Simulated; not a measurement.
# Lattice dynamics of SiS2 (model cell, started as fluorite), part 2 of 2

The cell of SiS2 (model cell, started as fluorite) is at rest. What are its phonons? After the zone centre comes a 4×4×4 q mesh on a 12×12×12 k mesh.

DFT PBEsol, scalar-relativistic, plane waves, PAW.

So far. Step 2 (Modes at Γ): Before it was imposed, the acoustic sum rule was missed by 2.7e-5 eV/Å². Small misses are needed for a sound result but don't prove that mesh and cutoff are converged. The lowest optical mode is real, 101 cm⁻¹.

The structure was built from a prototype and need not be the compound's stable phase.

## 3. Response at finite wavevector (continued)

The phonon density of states has structure finer than the step of the table below, so its rows give means over 20 cm⁻¹, whole bins alone (the curve runs from -372 to 222 cm⁻¹). Peaks (cm⁻¹: height): -162.5: 0.0305, -77.5: 0.0220, 77.5: 0.0352, 112.5: 0.0566, 187.5: 0.0530, 207.5: 0.0567.

Tetrahedra on a 20×20×20 mesh, mean over bins of 5 cm-1. Interpolated from a 4×4×4 q mesh. Table of phonon density of states by wavenumber; means over each step:

wavenumber (cm⁻¹), phonon density of states (1/cm⁻¹/cell) and a bar:
```
     -360     0.0007 
     -340     0.0014 #
     -320     0.0020 #
     -300     0.0027 ##
     -280     0.0037 ##
     -260     0.0047 ###
     -240     0.0044 ###
     -220     0.0040 ###
     -200     0.0038 ##
     -180     0.0079 #####
     -160     0.0265 ####################
     -140     0.0203 ###############
     -120     0.0144 ##########
     -100     0.0120 #########
      -80     0.0181 #############
      -60     0.0198 ###############
      -40     0.0177 #############
      -20     0.0110 ########
        0     0.0072 #####
       20     0.0109 ########
       40     0.0144 ##########
       60     0.0168 ############
       80     0.0295 ######################
      100     0.0249 ##################
      120     0.0307 #######################
      140     0.0207 ###############
      160     0.0224 #################
      180     0.0401 ##############################
      200     0.0396 ##############################
```

The partial phonon density of states has structure finer than the step of the table below, so its rows give means over 20 cm⁻¹, whole bins alone (the curve runs from -376 to 239 cm⁻¹). Peaks (cm⁻¹: height): S -159.7: 0.0277, 184.6: 0.0457, 207.8: 0.0480; Si -70.7: 0.0133, 29.9: 0.0131, 76.3: 0.0229, 115.0: 0.0307.

Phonopy on the run's constants, 17x17x17 mesh, Gaussian sigma 4.4 cm-1. Interpolated from a 4×4×4 q mesh. Table of partial phonon density of states by wavenumber; means over each step; values in 1/cm⁻¹/cell:

```tsv
wavenumber (cm⁻¹)	S	Si
-360	7.7e-4	0
-340	0.00146	0
-320	0.00179	0
-300	0.00309	0
-280	0.00367	5.7e-6
-260	0.00418	1.2e-5
-240	0.00492	2.5e-5
-220	0.00338	3.5e-5
-200	0.00418	7.2e-5
-180	0.00831	1.4e-4
-160	0.0251	7.8e-4
-140	0.0193	0.00103
-120	0.0133	0.00141
-100	0.0102	0.00168
-80	0.00843	0.00942
-60	0.00816	0.0125
-40	0.00689	0.0115
-20	0.00304	0.00808
0	8.3e-4	0.00361
20	0.00206	0.00823
40	0.00301	0.0114
60	0.00486	0.0130
80	0.00980	0.0195
100	0.00986	0.0167
120	0.0105	0.0197
140	0.0119	0.00820
160	0.0202	0.00266
180	0.0385	3.2e-4
200	0.0394	1.1e-4
220	0.0188	3.4e-5
```

Symmetry leaves 8 wavevectors to solve. The lowest mode among them, the acoustic zeros apart, lies at q = (0, -0.5, -0.5) and is imaginary, 370.1i cm⁻¹, so the energy falls along it.

## 4. Isotope substitution, element S, natural mass 32.06 amu

An isotope changes the mass and not the force constants, so no new electronic calculation is needed; the shifts show which modes move this element.

The same force constants with the mass of S changed from 32.060 to 33.968 u (phonopy, no LO-TO term). Both lists are sorted by frequency; levels can cross, so a row need not hold one and the same mode. Modes under 3 cm⁻¹ are left out. Isotope shifts, by row:

```tsv
q	rank	natural mass (cm⁻¹)	changed mass (cm⁻¹)
0 0 0	4	100.5	99.66
0 0 0	5	100.5	99.66
0 0 0	6	100.5	99.66
0 0 0	7	216.5	210.3
0 0 0	8	216.5	210.3
0 0 0	9	216.5	210.3
0 0 0.25	1	-129.8	-127.2
0 0 0.25	2	-40.28	-39.14
0 0 0.25	3	-40.28	-39.14
0 0 0.25	4	-29.37	-28.61
0 0 0.25	5	44.85	44.81
0 0 0.25	6	44.85	44.81
0 0 0.25	7	129.8	128.3
0 0 0.25	8	163.1	158.6
0 0 0.25	9	163.1	158.6
0 0 -0.5	1	-149.8	-145.6
0 0 -0.5	2	-12.32	-12.3
0 0 -0.5	3	-12.32	-12.3
0 0 -0.5	4	89.19	86.82
0 0 -0.5	5	98.55	95.91
0 0 -0.5	6	98.55	95.91
0 0 -0.5	7	162.2	157.6
0 0 -0.5	8	162.2	157.6
0 0 -0.5	9	164.1	163.8
0 0.25 0.25	1	-96.31	-93.57
0 0.25 0.25	2	-96.31	-93.57
0 0.25 0.25	3	-95.62	-92.9
0 0.25 0.25	4	11.11	11.1
0 0.25 0.25	5	11.11	11.1
0 0.25 0.25	6	76.8	76.37
0 0.25 0.25	7	111.4	108.9
0 0.25 0.25	8	209.4	203.4
0 0.25 0.25	9	209.4	203.4
```

A mode of this element alone would shift by -2.85 %. The highest zone-centre frequency without the field goes from 216.5 to 210.3 cm⁻¹ (-2.9 %). The product of the frequency ratios over all optical modes at Γ is 0.894; the product rule, (m/m′)^(3k/2) (M′/M)^(3/2) with k = 2 such atoms and M the mass of the cell, gives 0.894.

## 5. Another isotope, element Si, natural mass 28.085 amu

The same for Si, from 28.09 to 29.97 u.

The same force constants with the mass of Si changed from 28.085 to 29.974 u (phonopy, no LO-TO term). Both lists are sorted by frequency; levels can cross, so a row need not hold one and the same mode. Modes under 3 cm⁻¹ are left out. Isotope shifts, by row:

```tsv
q	rank	natural mass (cm⁻¹)	changed mass (cm⁻¹)
0 0 0	4	100.5	98.3
0 0 0	5	100.5	98.3
0 0 0	6	100.5	98.3
0 0 0	7	216.5	216.5
0 0 0	8	216.5	216.5
0 0 0	9	216.5	216.5
0 0 0.25	1	-129.8	-128.5
0 0 0.25	2	-40.28	-40.28
0 0 0.25	3	-40.28	-40.28
0 0 0.25	4	-29.37	-29.27
0 0 0.25	5	44.85	43.46
0 0 0.25	6	44.85	43.46
0 0 0.25	7	129.8	127.3
0 0 0.25	8	163.1	163
0 0 0.25	9	163.1	163
0 0 -0.5	1	-149.8	-149.8
0 0 -0.5	2	-12.32	-11.95
0 0 -0.5	3	-12.32	-11.95
0 0 -0.5	4	89.19	88.98
0 0 -0.5	5	98.55	98.37
0 0 -0.5	6	98.55	98.37
0 0 -0.5	7	162.2	159.2
0 0 -0.5	8	162.2	162.2
0 0 -0.5	9	164.1	162.2
0 0.25 0.25	1	-96.31	-96.3
0 0.25 0.25	2	-96.31	-96.3
0 0.25 0.25	3	-95.62	-95.62
0 0.25 0.25	4	11.11	10.75
0 0.25 0.25	5	11.11	10.75
0 0.25 0.25	6	76.8	74.75
0 0.25 0.25	7	111.4	110.8
0 0.25 0.25	8	209.4	209.4
0 0.25 0.25	9	209.4	209.4
```

A mode of this element alone would shift by -3.20 %. The highest zone-centre frequency without the field goes from 216.5 to 216.5 cm⁻¹ (+0.0 %). The product of the frequency ratios over all optical modes at Γ is 0.935; the product rule, (m/m′)^(3k/2) (M′/M)^(3/2) with k = 1 such atoms and M the mass of the cell, gives 0.935.

## 6. What came out

```json
{
  "space group (within 0.01 Å)": "Fm-3m",
  "volume per atom": "16.6 Å³",
  "electronic character": "no gap on this mesh",
  "highest optical mode at the zone centre (no LO-TO term)": "216 cm⁻¹",
  "lowest optical zone-centre mode": "101 cm⁻¹",
  "lowest mode on the q mesh (acoustic modes at Γ apart)": "-370 cm⁻¹",
  "highest frequency on the path or at a solved wavevector": "223 cm⁻¹",
  "imaginary modes on the 4×4×4 q mesh": "yes"
}
```

**Reading.** Modes are clearly imaginary (beyond 10i cm⁻¹) at 7 of the 8 irreducible wavevectors, most at q = (0, -0.5, -0.5) (370.1i cm⁻¹), so this structure is not a minimum of the energy. The optical modes at Γ span 101 to 216 cm⁻¹. The highest mode in this list at Γ, 216.5 cm⁻¹, is mostly motion of S (100 % of the kinetic energy). With no gap, or one that is small against the smearing, the frequencies hang on the k mesh and the smearing, most of all near Kohn anomalies. The starting cell was built on a prototype and not taken from a measurement, so the phase need not exist. These are harmonic frequencies at zero temperature: anharmonic shifts, linewidths and thermal expansion are left out.

Cost of the run (DFPT phonons, PBEsol, SiS2, 3 atoms, k-mesh 12×12×12, cutoff 420 eV, q-mesh 4×4×4): 76 s of wall time on 4 threads of AMD EPYC 9R45 (Zen 5), shared host.

[Logs are printed without paths, hosts, clocks, repeated set-up lines and the standing remarks that a program may print on its own settings, such as how far it seeks lower states.]

[Hosts, paths, dates, database ids (printed as entryN), source tags and the programs' standing remarks are cut or masked in the printed files.]
